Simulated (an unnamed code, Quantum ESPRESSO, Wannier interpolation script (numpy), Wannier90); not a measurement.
# free-standing triangular Ni monolayer, spacing 2.976 A: intrinsic Hall effects, part 3 of 3

How large a transverse current does the Berry curvature of free-standing triangular Ni monolayer, spacing 2.976 A drive, and how does it follow the filling?

Quantum ESPRESSO and Wannier90; PBE, plane waves, spinors with spin–orbit coupling; Wannier interpolation.

So far. Step 2 (The state with spin–orbit coupling): The run ends ferromagnetic, in the typed pattern.

## 9. Berry-phase sums

Level of this step: Wannier interpolation of PBE plane-wave DFT on spinors with spin-orbit coupling, PseudoDojo norm-conserving fully relativistic potentials; rigid bands, intrinsic parts; majority spin along the axis (Wannier interpolation script (numpy)).

Now the model is summed over the zone. Several meshes show the convergence; the finer ones use the symmetry of the state to skip equivalent points.

A script takes Wannier90's subspace and gauge as they are, with no iterations of its own, and reads the exact spin matrices. Pairs of states closer than 0.02 eV are damped in the spin and orbital sums (the key broadening serves the optics alone). Meshes are rounded to multiples of the Wannier mesh, and the results are averaged over the point group, which imposes its zeros and equalities. The key l_leaves_out drops the listed p shells from the orbital operator. The cell holds 14.0 Å along the normal, vacuum included. Logs give S/cm of that cell; tables and results give the sheet's conductance, and components with a current or field along the normal have no meaning. The axis is that of the majority spin, which the programs print as a positive magnetization.

Contents of berry.in:

```
seed = w
model = wannier90
reduce_mesh = true
fermi_energy = -2.45905
temperature = 200
threads = 2
electrons = 10
moments = 0.000 0.000 1.062
meshes = 65 65 1  135 135 1  205 205 1
outer_window = -6.47 25.94
frozen_window = -6.47 0.54
l_leaves_out = 2  # p shells of the metals
broadening = 0.2
plane = -0.5 -0.5 -0.0  1 0 0  0 1 0
plane_points = 61
node_window = 0.2
node_mesh = 14
```

Launch:

```console
> python berry.py berry.in
```

The program printed:

```text
Wannier interpolation of Berry-phase quantities

 bands 81, functions 18, k-points 25 (5 5 1), neighbours 8
 states in the outer window: 74 to 78; frozen: 10 to 14
 subspace: Omega_I = 13.7755 A^2 [...]; least singular value of the projections 3.92e-01; [...]; share on the trial orbitals 0.9558
 total spread 22.8416 A^2
   n      centre (A)                     spread (A^2)
   1    0.0000    0.0000    7.0000     1.9442
   2    0.0000    0.0000    7.0000     1.9623
   3    0.0000    0.0000    7.0000     2.8350
   4    0.0000    0.0000    7.0000     2.8796
   5    0.0000    0.0000    7.0000     2.0471
   6    0.0000    0.0000    7.0000     2.0718
[...]
sums are averaged over 24 operations of the point group (12 with time reversal)
 Fermi level of the model for 10 electrons at 200 K: -2.4618 eV (-3 meV from the typed one)
 model ready after 1 s

 anomalous Hall conductivity at the Fermi level (S/cm)
   mesh            T = 0: yz          zx          xy    |  T: yz          zx          xy       seconds   points summed
   65   65    1          0.0         0.0       910.2  |         0.0         0.0       752.0       1.3      4225
  135  135    1          0.0         0.0       879.2  |         0.0         0.0       727.6       0.6      1875
  205  205    1          0.0         0.0       921.5  |         0.0         0.0       744.0       1.3      4025
 mesh 65 65 1: spin Hall z:xy x:yz y:zx     192.9      -0.1       3.7; orbital     421.5    -104.5    -256.5; Nernst   0.000   0.000  -0.503
 mesh 135 135 1: spin Hall z:xy x:yz y:zx     185.5      -0.1       4.0; orbital     419.8    -104.6    -258.6; Nernst   0.000   0.000  -0.326
 mesh 205 205 1: spin Hall z:xy x:yz y:zx     189.0      -0.1       3.9; orbital     421.0    -104.5    -258.4; Nernst   0.000   0.000  -0.441
 largest part removed by the averaging on the shifted mesh 65 65 1 (noise of model and mesh): ahc 0, shc 1, ohc 3

 at the Fermi level, T = 200 K: states below 9.999, density of states 10.953 /eV a cell
 anomalous Nernst conductivity yz zx xy (A/(m K)):     0.000     0.000    -0.441
 plasma energies xx yy zz (eV):    2.631    2.631    0.000
 spin moment of the model (muB):    0.000    0.000    0.970
 orbital moment about the atoms (muB):   0.0000   0.0000   0.2140
 spin Hall conductivity ((hbar/e) S/cm); rows current, columns field
   x         0.0        0.0        0.0
             0.0        0.0       -0.1
             0.0       -3.9        0.0
   y         0.0        0.0        0.1
             0.0        0.0        0.0
             3.9        0.0        0.0
   z         0.0      189.0        0.0
          -189.0        0.0        0.0
             0.0        0.0        0.0
 orbital (atom-centred) Hall conductivity ((hbar/e) S/cm); rows current, columns field
   x         0.0        0.0        0.0
             0.0        0.0     -104.5
             0.0      258.4        0.0
   y         0.0        0.0      104.5
             0.0        0.0        0.0
          -258.4        0.0        0.0
   z         0.0      421.0        0.0
          -421.0        0.0        0.0
             0.0        0.0        0.0
[...]
curvature map on 61 x 61 points: largest |Omega| x y z (A^2)        0.0        0.0      881.5

 touching points of neighbouring bands within 0.2 eV: 40 found (1 s; the search isn't exhaustive)
    k (fractional)              lower band  E-EF (eV)  Chern number
   0.1533   0.3672   0.0000        8      -0.149 line or unresolved
   0.3674   0.1539   0.0000        8      -0.150 line or unresolved
  -0.3471   0.3676   0.0000       10      -0.018 line or unresolved
   0.3675  -0.3472   0.0000       10      -0.018 line or unresolved
  -0.4120   0.3872   0.0000        8      -0.034 line or unresolved
   0.3870  -0.4121   0.0000        8      -0.034 line or unresolved
   0.2935  -0.0475   0.0000       11       0.009 line or unresolved
  -0.0478   0.2935   0.0000       11       0.009 line or unresolved
  -0.4056   0.0076   0.0000        8      -0.032 line or unresolved
   0.0084  -0.4060   0.0000        8      -0.032 line or unresolved
  -0.1987  -0.1867   0.0000       10      -0.075 line or unresolved
   0.2933  -0.2529   0.0000       11       0.010 line or unresolved
  -0.2530   0.2933   0.0000       11       0.010 line or unresolved
   0.4133  -0.0290   0.0000        8      -0.035 line or unresolved
  -0.0298   0.4136   0.0000        8      -0.035 line or unresolved
   0.1567   0.2310   0.0000       10      -0.071 line or unresolved
   0.2314   0.1564   0.0000       10      -0.071 line or unresolved
  -0.1064  -0.2941   0.0000       10      -0.048 line or unresolved
  -0.2941  -0.1064   0.0000       10      -0.048 line or unresolved
   0.1148   0.2807   0.0000       10      -0.055 line or unresolved
   0.2803   0.1152   0.0000       10      -0.055 line or unresolved
   0.0242  -0.2915   0.0000       11       0.011 line or unresolved
  -0.2917   0.0251   0.0000       11       0.011 line or unresolved
  -0.1833   0.3855   0.0000       10      -0.075 line or unresolved
   0.3855  -0.1830   0.0000       10      -0.075 line or unresolved
   0.4968  -0.1344   0.0000        8      -0.122 line or unresolved
  -0.1346   0.4970   0.0000        8      -0.122 line or unresolved
   0.1713  -0.2889   0.0000       11       0.000 line or unresolved
  -0.2889   0.1711   0.0000       11       0.000 line or unresolved
   0.2441   0.0493   0.0000       11       0.009 line or unresolved
   0.0488   0.2447   0.0000       11       0.009 line or unresolved
  -0.4142   0.3823   0.0000        8      -0.036 line or unresolved
   0.0167  -0.3651   0.0000       10      -0.017 line or unresolved
  -0.3652   0.0168   0.0000       10      -0.017 line or unresolved
   0.1865   0.1033   0.0000       11       0.001 line or unresolved
   0.1948  -0.3854   0.0000       10      -0.075 line or unresolved
  -0.3854   0.1949   0.0000       10      -0.075 line or unresolved
  -0.1421  -0.1461   0.0000       11      -0.001 line or unresolved
  -0.0357  -0.2573   0.0000       11       0.010 line or unresolved
  -0.2577  -0.0353   0.0000       11       0.010 line or unresolved

 done after 6 s
```

The job ended after 6.1 s (2 threads of Arm Neoverse V1, shared host; peak memory 0.16 GiB; 9.5 s of CPU time).

The model follows the run's bands within 1.5 eV of the Fermi energy to 8.2 meV r.m.s. and 104 meV at worst, inside the 50 and 400 meV that were set as limits.

On the meshes from coarse to fine the Hall conductance at 200 K reads 2.718, 2.629 and 2.689 e²/h. The last step changes it by about 2 %, so at the Fermi energy the sum has settled for this model.

On the meshes from coarse to fine the spin Hall component z:xy at 200 K reads 0.697, 0.670 and 0.683 (hbar/e) e²/h. The last step changes it by about 2 %, so at the Fermi energy the sum has settled for this model.

T = 200 K, mesh [205, 205, 1]. The anomalous Hall conductivity, xy by shift of the Fermi energy, zero at the neutral filling:

| shift of the Fermi energy (eV) | anomalous Hall conductivity, xy (e²/h) |
| --- | --- |
| -1.50 | 1.09 |
| -1.35 | 0.341 |
| -1.20 | -2.83 |
| -1.05 | -2.72 |
| -0.95 | -1.81 |
| -0.80 | -2.67 |
| -0.65 | -0.342 |
| -0.50 | -1.77 |
| -0.35 | -1.08 |
| -0.20 | -0.019 |
| -0.05 | 1.66 |
| 0.00 | 2.69 |
| 0.05 | 1.93 |
| 0.20 | 2.00 |
| 0.35 | 0.812 |
| 0.50 | 0.369 |
| 0.65 | 0.218 |
| 0.80 | 0.146 |
| 0.95 | 0.104 |
| 1.05 | 0.085 |
| 1.20 | 0.065 |
| 1.35 | 0.051 |
| 1.50 | 0.041 |

T = 200 K, mesh [205, 205, 1]. Table of spin Hall conductivity, z:xy by shift of the Fermi energy, zero at the neutral filling:

```csv
shift of the Fermi energy (eV),"spin Hall conductivity, z:xy ((hbar/e) e²/h)"
-1.50,-0.269
-1.40,-0.534
-1.30,-0.086
-1.20,0.629
-1.10,0.401
-1.00,0.49
-0.90,-0.295
-0.80,-0.916
-0.65,0.123
-0.55,-0.095
-0.45,-0.67
-0.35,-0.401
-0.25,-0.036
-0.15,0.163
-0.05,0.145
0.00,0.683
0.05,0.798
0.15,0.836
0.25,0.873
0.35,0.443
0.45,0.266
0.55,0.186
0.65,0.141
0.80,0.101
0.90,0.084
1.00,0.071
1.10,0.061
1.20,0.054
1.30,0.047
1.40,0.042
1.50,0.038
```

Sign(Ω) log10(1 + |Ω|/Å²), Ω along z of the filled states over k along [1.0, 0.0, 0.0] and k along [0.0, 1.0, 0.0].

Values, 12 rows by 16 columns, each cell a mean:
```
 0.06 -0.11 -0.32 -0.07 -0.02 -0.13 -0.42  0.09  0.06 -0.24 -0.79 -0.08 -0.05 -0.28 -0.81  0.04
-0.42  0.02 -0.58 -0.28  0.07  0.02 -0.25 -0.43 -0.11 -0.49 -0.70 -0.15 -0.08 -0.10 -0.34 -0.70
-0.07 -0.29 -0.43 -0.09  0.02  0.01  0.00 -0.14 -0.38 -0.30 -0.09 -0.06 -0.07 -0.08 -0.07 -0.06
-0.04  0.08  0.06 -0.02 -0.25 -0.38 -0.45 -0.36 -0.21  0.02  0.06  0.05 -0.05 -0.15 -0.23 -0.10
-0.43 -0.19  0.04 -0.03 -0.38 -0.69 -0.96 -0.96 -0.72 -0.40 -0.05  0.06 -0.17 -0.43 -0.96 -0.65
 0.00 -0.09 -0.49 -0.07 -0.31 -0.73 -1.04 -0.21 -0.62 -0.91 -0.44 -0.12 -0.22 -0.45  0.04  0.04
 0.04  0.04 -0.45 -0.22 -0.12 -0.44 -0.91 -0.62 -0.21 -1.04 -0.73 -0.31 -0.07 -0.49 -0.09  0.00
-0.65 -0.96 -0.43 -0.17  0.06 -0.05 -0.40 -0.72 -0.96 -0.96 -0.69 -0.38 -0.03  0.04 -0.19 -0.43
-0.10 -0.23 -0.15 -0.05  0.05  0.06  0.02 -0.21 -0.36 -0.45 -0.38 -0.25 -0.02  0.06  0.08 -0.04
-0.06 -0.07 -0.08 -0.07 -0.06 -0.09 -0.30 -0.38 -0.14  0.00  0.01  0.02 -0.09 -0.43 -0.29 -0.07
-0.70 -0.34 -0.10 -0.08 -0.15 -0.70 -0.49 -0.11 -0.43 -0.25  0.02  0.07 -0.28 -0.58  0.02 -0.42
 0.04 -0.81 -0.28 -0.05 -0.08 -0.79 -0.24  0.06  0.09 -0.42 -0.13 -0.02 -0.07 -0.32 -0.11  0.06
```
Columns: k along [1.0, 0.0, 0.0] from -0.5 to 0.5; rows upwards: k along [0.0, 1.0, 0.0] from -0.5 to 0.5.

## 10. Spin Hall conductivity by postw90

postw90 gives one component by its own formula, as a check of size and sign.

Contents of w.win:

```
(the same file with)
berry = true
berry_task = shc
shc_method = qiao
berry_kmesh = 60 60 1
shc_alpha = 1
shc_beta = 2
shc_gamma = 3
kubo_adpt_smr = false
kubo_smr_fixed_en_width = 0.1
fermi_energy_min = -3.4591
fermi_energy_max = -1.4591
fermi_energy_step = 0.1
```

Launch:

```console
> OMP_NUM_THREADS=1 mpirun -n 2 postw90.x w > shc.out
```

The program printed:

```text
[excerpt: banners, tables of k-points and intermediate centres left out]
                                    SYSTEM
                                    ------
                              Lattice Vectors (Ang)
                    a_1     2.976000   0.000000   0.000000
                    a_2    -1.488000   2.577292   0.000000
                    a_3     0.000000   0.000000  14.000000
                   Unit Cell Volume:     107.38029  (Ang^3)
                        Reciprocal-Space Vectors (Ang^-1)
                    b_1     2.111285   1.218951  -0.000000
                    b_2     0.000000   2.437902   0.000000
                    b_3     0.000000  -0.000000   0.448799
 *----------------------------------------------------------------------------*
 |   Site       Fractional Coordinate          Cartesian Coordinate (Ang)     |
 +----------------------------------------------------------------------------+
 | ni   1   0.00000   0.00000   0.50000   |    0.00000   0.00000   7.00000    |
 *----------------------------------------------------------------------------*
 *-------------------------------- POSTW90 -----------------------------------*
 |  Number of Wannier Functions               :                18             |
 |  Number of electrons per state             :                 1             |
 |  Scissor shift applied to conduction bands :             0.000             |
 |  Number of valence bands                   :       not defined             |
 |  Fermi energy     :      21 steps from   -3.459 to   -1.459 eV             |
 |  Output verbosity (1=low, 5=high)          :                 1             |
 |  Timing Level (1=low, 5=high)              :                 1             |
 |  Optimisation (0=memory, 3=speed)          :                 3             |
[... cut ...]
 | Completeness relation is fully satisfied [Eq. (B1), PRB 56, 12847 (1997)]  |
 +----------------------------------------------------------------------------+
 |                  b_k Vectors (Ang^-1) and Weights (Ang^2)                  |
 |                  ----------------------------------------                  |
 |            No.         b_k(x)      b_k(y)      b_k(z)        w_b           |
 |            ---        --------------------------------     --------        |
 +----------------------------------------------------------------------------+
 |                           b_k Directions (Ang^-1)                          |
 |                           -----------------------                          |
 |            No.           x           y           z                         |
 |            ---        --------------------------------                     |
 +----------------------------------------------------------------------------+
 Reading restart information from file w.chk :
 written on   at 21:22:52 ... done
 Reading overlaps from w.mmn in get_AA_R
 Computed and read Wannier centres different. This can happen for guiding_centres=T
 Reading spin matrices from w.spn in get_SS_R : Created
 Reading spin matrices from w.spn in get_SHC_R : Created
 Reading overlaps from w.mmn in get_SHC_R
 Properties calculated in module  b e r r y
   * Spin Hall Conductivity
     Qiao's SHC (Phys.Rev.B 98.214402)
     Fermi energy scan
 Calculation started
 Interpolation grid: 60 60 1
 Using fixed smearing
       fixed smearing width    0.100 eV
 Output data files related to Spin Hall conductivity:
   * w-shc-fermiscan.dat
 All done: postw90 exiting
```

Hardware: 2 MPI ranks.

T = 0 K, mesh [60, 60, 1]. Spin Hall conductivity, z:xy against shift of the Fermi energy, zero at the Fermi energy typed for the model:

| shift of the Fermi energy (eV) | spin Hall conductivity, z:xy ((hbar/e) e²/h) |
| --- | --- |
| -1.000 | 0.389 |
| -0.900 | -0.187 |
| -0.800 | -0.724 |
| -0.700 | -0.057 |
| -0.600 | 0.131 |
| -0.500 | -0.399 |
| -0.400 | -0.511 |
| -0.300 | -0.124 |
| -0.200 | 0.109 |
| -0.100 | 0.255 |
| 0.000 | 0.652 |
| 0.100 | 0.58 |
| 0.200 | 0.731 |
| 0.300 | 0.619 |
| 0.400 | 0.252 |
| 0.500 | 0.196 |
| 0.600 | 0.144 |
| 0.700 | 0.107 |
| 0.800 | 0.094 |
| 0.900 | 0.07 |
| 1.000 | 0.061 |

The scan is centred on the Fermi energy typed for the model. At zero temperature and on this coarse mesh it is a rough check: at zero shift it gives 0.652 against 0.683 from the script's dense sum.

## 11. Outcome

```
state                                                     : ferromagnetic
anomalous Hall conductivity at 200 K, σ_xy                : 2.689 e²/h
anomalous Nernst conductivity at 200 K                    : -0.62 nA/K, in doubt
spin Hall conductivity z:xy (spin:current,field) at 200 K : 0.683 (hbar/e) e²/h
Wannier functions                                         : 18, miss along the path 8.2 meV r.m.s. near the Fermi energy
```

In words: At 200 K the intrinsic Hall conductivity of the sheet is 2.69 e²/h (in doubt, see below). The spin Hall conductivity z:xy is 0.683 (hbar/e) e²/h. Within ±1.0 eV this spin Hall component is largest in size, about 1.0, with the Fermi energy shifted by 0.20 eV, and it changes sign in that range; away from zero shift the mesh wasn't checked. In doubt: the Hall value (on a common mesh the model from a second program gives 1.95 against 2.69 for one component) and the Nernst value (not converged in the mesh). A shift of the Fermi energy by ±0.1 eV moves the largest component between 0.587 and 2.69 e²/h, so doping, disorder or another functional can change it much. The curvature is concentrated in small spots (up to 882 Å² on the map), which is why the sums need dense meshes. In the results only the spin Hall component with the spin along the moments is given; where spin–orbit splittings are small, it also hangs on the damping of close pairs (0.02 eV here). Only the intrinsic part is computed; wherever there are carriers, scattering adds side-jump and skew parts of either sign. The typed magnetic state was kept; it was not shown to be the lowest, and a real sample may order otherwise. The atoms were not relaxed.

[Logs and program files are shortened in this print: banners, set-up blocks, solver, clock and traceback lines can be left out without a mark of their own.]

[Logs are printed without paths, hosts, clocks, repeated set-up lines and the standing remarks that a program may print on its own settings, such as how far it seeks lower states.]

[Hosts, paths, dates, database ids (printed as entryN), source tags and the programs' standing remarks are cut or masked in the printed files.]

[Where a cell is said to come from a database of computed structures, the database is the Materials Project.]

[Lattice constants of own cells that a recipe calls measured were typed without a cited source.]

[This study's Quantum ESPRESSO runs used version 7.5.]
